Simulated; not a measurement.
# From PBEsol to G0W0: Zn5CdTe6 (zincblende [001] superlattice), part 3 of 3

Wanted: the gap of Zn5CdTe6 (zincblende [001] superlattice) with a many-body correction, and the time that it takes.

PBEsol, then G0W0 on it, plane waves, PAW. Known limits of the many-body steps: finite bands, screening cutoff and k mesh; no spin-orbit coupling in G0W0; d shells not analysed.

So far. Step 3 (The PBEsol band structure): Over mesh and path the gap is 1.069 eV, direct, at k = Γ. Step 4 (One-shot GW): Over 12 of 18 irreducible mesh points the G0W0 gap is 2.024 eV, direct, at k = Γ. The PBEsol gap of this run on the mesh is 1.064 eV. The two states that bound the G0W0 gap lie that far apart at the start, so the correction of the gap is 2.024 − 1.064 = +0.960 eV. The start of this run differs from the step before in mesh (6×6×2 and 4×4×2).

### Step 5. Spin-orbit coupling

This run has two-component orbitals with spin-orbit coupling.

This step: DFT, PBEsol with spin-orbit coupling, plane waves, PAW; PAW set soft_1.

The input, input.yaml:

```yaml
crystal:
  lattice:
    - [4.3341888923, 0.0, 0.0]
    - [0.0, 4.3351536061, 0.0]
    - [0.0, 0.0, 18.4523581631]
  atoms:
    - { symbol: Cd, position: [0.0, 0.0, 0.0486715629] }
    - { symbol: Te, position: [0.5, 0.0, 0.1433137041] }
    - { symbol: Zn, position: [0.5, 0.5, 0.2239572239] }
    - { symbol: Te, position: [0.0, 0.5, 0.3052203983] }
    - { symbol: Zn, position: [0.0, 0.0, 0.3864153076] }
    - { symbol: Te, position: [0.5, 0.0, 0.4676057987] }
    - { symbol: Zn, position: [0.5, 0.5, 0.5487605101] }
    - { symbol: Te, position: [0.0, 0.5, 0.6299276784] }
    - { symbol: Zn, position: [0.0, 0.0, 0.7110717688] }
    - { symbol: Te, position: [0.5, 0.0, 0.7922500557] }
    - { symbol: Zn, position: [0.5, 0.5, 0.8734602643] }
    - { symbol: Te, position: [0.0, 0.5, 0.9540919865] }
kpoints:
  mp_grid: { grid: [6, 6, 2] }
  band_path:
    path:
      - [0.0, 0.0, 0.0]
      - [0.5, 0.0, 0.0]
      - [0.5, 0.5, 0.0]
      - [0.0, 0.5, 0.0]
      - [0.0, 0.0, 0.5]
      - [0.5, 0.0, 0.5]
      - [0.5, 0.5, 0.5]
      - [0.0, 0.5, 0.5]
    npoints: 1
hamiltonian:
  xc: pbesol
  pseudopotentials: { kind: paw_fr, paw: { folder: soft_1 }, xc_functional: pbe }
scf:
  occupations: { method: fermi_dirac, width: 0.02 }
  n_extra_bands: 16
magnetization:
  noncollinear: true
  spin_orbit: true
output:
  eigenvalues: true
  forces: true
  stress: true
  write_density: true
  write_potential: true
  elf: true
  volumetric_format: npy
```

Launch:

```bash
$ dft run input.yaml --threads 2 --pin off --max-ram 73728MiB --backend cuda --events-out ev --progress --plain --runs-dir out --devices 1 --max-vram 13GiB
```

Numbers of over 12 decimals in the logs are rounded to 6 here.

Log:

```text
[...]
GPUs: using 1 of 1 available (devices: 1).
[...]
non-collinear run that drives no moment, with spin-orbit: no starting moment large enough to seed its density (crystal.atoms[].spin), no starting occupations that ask for one, no magnetisation constraint and no magnetic field, so the semilocal B_xc is pinned to zero
[...]
GPU FFT provider: cuFFT
GPU libraries: cuBLAS 13.8.2, cuFFT 12.4.0, cuSOLVER 12.3.4
Crystal: 12 atoms, lattice volume = 346.708 Å³
Basis set: ecut = 420 eV, 6765 PW (Γ), exchange–correlation on 60×60×250 points (8 copies of the dense FFT grid, shifted against one another)
Bands: 192, of which v1, the nominal top of the filled ones, is band 176 counted from 1 (175 counted from 0)
Symmetry: 4 space group operations + 4 with time reversal
[...]
k-points: 32 of 72
Projection manifold: j_resolved (fully-relativistic pseudo-atomic orbitals)
[...]
GPU buffer pool allocated for 112500 grid points (all kernels)
[...]
SCF iter   1: F=—  HF=-66022.135151 eV  |F-HF|=—  |Δ(HF+E_count)|=         —  Δρ=2.48e-2  dr2=2.02e0  dr2_m=0.00e0 (ungated)  ethr=3.10e-3  |M|=0.00e0 ∫|m|=0.00e0 μB  |m|>n=0.0e0 m-floor=0.0e0 τ_xc=0.0e0  β_m=0.30  ⟨swp⟩=9.0  Hψ=34281  notcnv=0  defer=18
[...]
spin=Noncollinear: Resta preconditioning applied to the charge; magnetization (m_x, m_y, m_z) channels mix plain (no charge-response kernel on spin).
[...]
site 10: m = (+0.0000, +0.0000, +0.0000) μB, |m| = 0.0000 μB  (R = 1.08 Å)
  site 11: m = (+0.0000, +0.0000, +0.0000) μB, |m| = 0.0000 μB  (R = 1.08 Å)
Free energy (F): -66021.808246 eV
[...]
Internal energy: -66021.808246 eV  (E = F + TS)
E sigma→0 (E₀):  -66021.808246 eV
Fermi energy:    7.840328 eV
[...]
--- Forces (eV/Å), atoms counted from 1 ---
  atom   1  Cd     0.00000000     0.00000000     0.00260903
  atom   2  Te     0.00000000    -0.00000000    -0.00123066
  atom   3  Zn     0.00000000    -0.00000000    -0.00088566
  atom   4  Te     0.00000000     0.00000000     0.00279317
  atom   5  Zn     0.00000000    -0.00000000    -0.00181721
  atom   6  Te     0.00000000    -0.00000000    -0.00035134
  atom   7  Zn     0.00000000    -0.00000000    -0.00092752
  atom   8  Te     0.00000000    -0.00000000    -0.00097362
  atom   9  Zn     0.00000000     0.00000000     0.00043169
  atom  10  Te     0.00000000    -0.00000000    -0.00202479
  atom  11  Zn     0.00000000     0.00000000     0.00031990
  atom  12  Te     0.00000000     0.00000000     0.00205743
  max |Σ_I F_I| component: 4.19e-7 eV/Å
--- Stress (GPa, compression-positive) ---
        0.040687       0.000000      -0.000000
        0.000000       0.027651       0.000000
       -0.000000       0.000000       0.052410
  P = ⅓ Tr σ = 0.0402 GPa (0.402 kbar)
--- Band table (eV; the first three rows and the last of 32) ---
  k-point 0: bands = [... 172 lower, 7.4099, 7.4099, 7.4409, 7.4409, 8.2359, 8.2359, 9.2454, 9.2454, ... 12 higher]
  k-point 1: bands = [... 172 lower, 7.1891, 7.1891, 7.2063, 7.2063, 9.0115, 9.0115, 9.0544, 9.0544, ... 12 higher]
  k-point 2: bands = [... 172 lower, 6.7781, 6.7981, 7.1874, 7.2143, 9.2262, 9.2873, 9.4882, 9.5113, ... 12 higher]
  k-point 31: bands = [... 172 lower, 5.0052, 5.0052, 5.0213, 5.0213, 9.6110, 9.6110, 9.7637, 9.7637, ... 12 higher]
[key lines of the parts left out:]
SCF converged after 11 iterations
Magnetization: |M| = 0.0000 μB,  M = (+0.0000, +0.0000, +0.0000) μB
```

The job ended after 27 s (1 × NVIDIA H100 80GB HBM3 (shared by 6 runs) with 2 threads of AMD EPYC 7R13 (Zen 3), shared host; peak memory 2.7 GiB; 36 s of CPU time).

Numbers from this step:

```yaml
pressure: 0.04025 GPa
gap: 0.7950 eV
valence_top_at: Γ
conduction_bottom_at: Γ
least_direct_gap: 0.7950 eV
```

Over mesh and listed points the gap is 0.795 eV, direct, at k = Γ. PBEsol+SOC against PBEsol: 0.795 − 1.069 = −0.274 eV, with the same mesh, set of files (read in its fully relativistic form for the spin-orbit run) and cutoff, and both edges at the same k points. The spin-orbit run sees mesh and listed points alone, so its gap is an upper bound: the coupling can move an edge off these points, the more so as this crystal has no centre of inversion, and the change over the zone, its sign included where it is small, is not known.

### Step 6. Side by side

Each gap is the least one over the points named; times are wall times on shared hosts, not benchmarks. A G0W0 time includes the run's own self-consistent start. Runs with listed points see these and the mesh alone, so an edge that moves elsewhere is missed. Rows marked * are further runs, not shown as steps, whose inputs differ from the G0W0 step on the same start in the columns given; solver thresholds can differ too.

| level | mesh | files, cutoff | bands summed, screening | points | gap (eV) | valence top | conduction bottom | least direct gap (eV) | time |
| --- | --- | --- | --- | --- | --- | --- | --- | --- | --- |
| PBEsol | 6×6×2 | soft_1 PAW, 420 eV | - | mesh and path | 1.069 | Γ | Γ | 1.069 | 26 s |
| PBEsol+SOC | 6×6×2 | soft_1 PAW, 420 eV | - | mesh and listed points | 0.795 | Γ | Γ | 0.795 | 27 s |
| G0W0@PBEsol* | 4×4×2 | soft_1 PAW, 420 eV | 453, 60 eV | 12 of 18 irreducible mesh points | 2.096 | Γ | Γ | 2.096 | 2.1 min |
| G0W0@PBEsol | 4×4×2 | soft_1 PAW, 420 eV | 1534, 150 eV | 12 of 18 irreducible mesh points | 2.024 | Γ | Γ | 2.024 | 7.5 min |

### Step 7. Results

| Item | Value |
| --- | --- |
| PBEsol gap over mesh and path | 1.069 eV, direct, at k = Γ |
| G0W0@PBEsol gap over 12 of 18 irreducible mesh points | 2.024 eV, direct, at k = Γ |
| PBEsol+SOC gap over mesh and listed points | 0.795 eV |
| GW settings | 4×4×2 mesh, 1446 empty bands, screening to 150 eV, PAW set soft_1 files |
| known limits | finite bands, screening cutoff and k mesh; no spin-orbit coupling in G0W0; d shells not analysed |

Over 12 of 18 irreducible mesh points the G0W0 gap is 2.024 eV, direct, at k = Γ. The PBEsol gap of this run on the mesh is 1.064 eV. The two states that bound the G0W0 gap lie that far apart at the start, so the correction of the gap is 2.024 − 1.064 = +0.960 eV. The valence state moves by 6.558 − 7.169 = −0.611 eV and the conduction state by 8.582 − 8.234 = +0.348 eV, on the run's own scale; with 453 bands the edge states move by −0.258 and +0.774 eV, so the split between the edges depends on the bands and cutoff. Both edges that PBEsol shows over mesh and path lie at k points where levels were corrected. Levels at other points were not corrected, so a lower G0W0 gap elsewhere in the zone is not ruled out. From 453 bands and 60 eV to 1534 bands and 150 eV the gap moves by 2.024 − 2.096 = −0.072 eV; bands and screening cutoff rise together, so their parts are not told apart. Two runs can't test a law of convergence, so the limit is not known. PBEsol+SOC against PBEsol: 0.795 − 1.069 = −0.274 eV, with the same mesh, set of files (read in its fully relativistic form for the spin-orbit run) and cutoff, and both edges at the same k points. The spin-orbit run sees mesh and listed points alone, so its gap is an upper bound: the coupling can move an edge off these points, the more so as this crystal has no centre of inversion, and the change over the zone, its sign included where it is small, is not known. What spin-orbit coupling does to the G0W0 levels was not computed, so no sum with the G0W0 gap is formed. The G0W0 runs are scalar-relativistic. One-shot GW is known to converge slowly in bands for compounds with shallow d shells. The cell holds Cd and Zn; the filling of the d shell and its place against the gap were not analysed here. No pair of G0W0 runs that differ in the mesh alone is shown (4×4×2 is a supercell whose nearest images lie 17 Å apart), so the error from the mesh is not known here. G0W0 is shown with one set of atomic data (soft_1 PAW), so the error from the files is not known here.

[Paths, hosts, dates, memory and timing lines, banners, echoed tables and standing remarks are left out of the program output.]

[Logs are printed without paths, hosts, clocks, repeated set-up lines and the standing remarks that a program may print on its own settings, such as how far it seeks lower states.]

[Runs of the session that timed out or met a known fault of the program may be left out.]

[Cells called generated may have been cut or substituted from an entry of the Crystallography Open Database or the Materials Project.]

[Hosts, paths, dates, database ids (printed as entryN), source tags and the programs' standing remarks are cut or masked in the printed files.]

[Where an RPA ε∞ is given, it is that of the G0W0 mesh and is not shown converged in it. Names of k-points follow the symmetry that the program found, which can be lower than the space group named. Band edges on a path are those of the sampled points; other points can move an edge, and change direct to indirect where valleys lie close.]

[Hybrid gaps are those of their k-mesh and are not shown converged in it.]
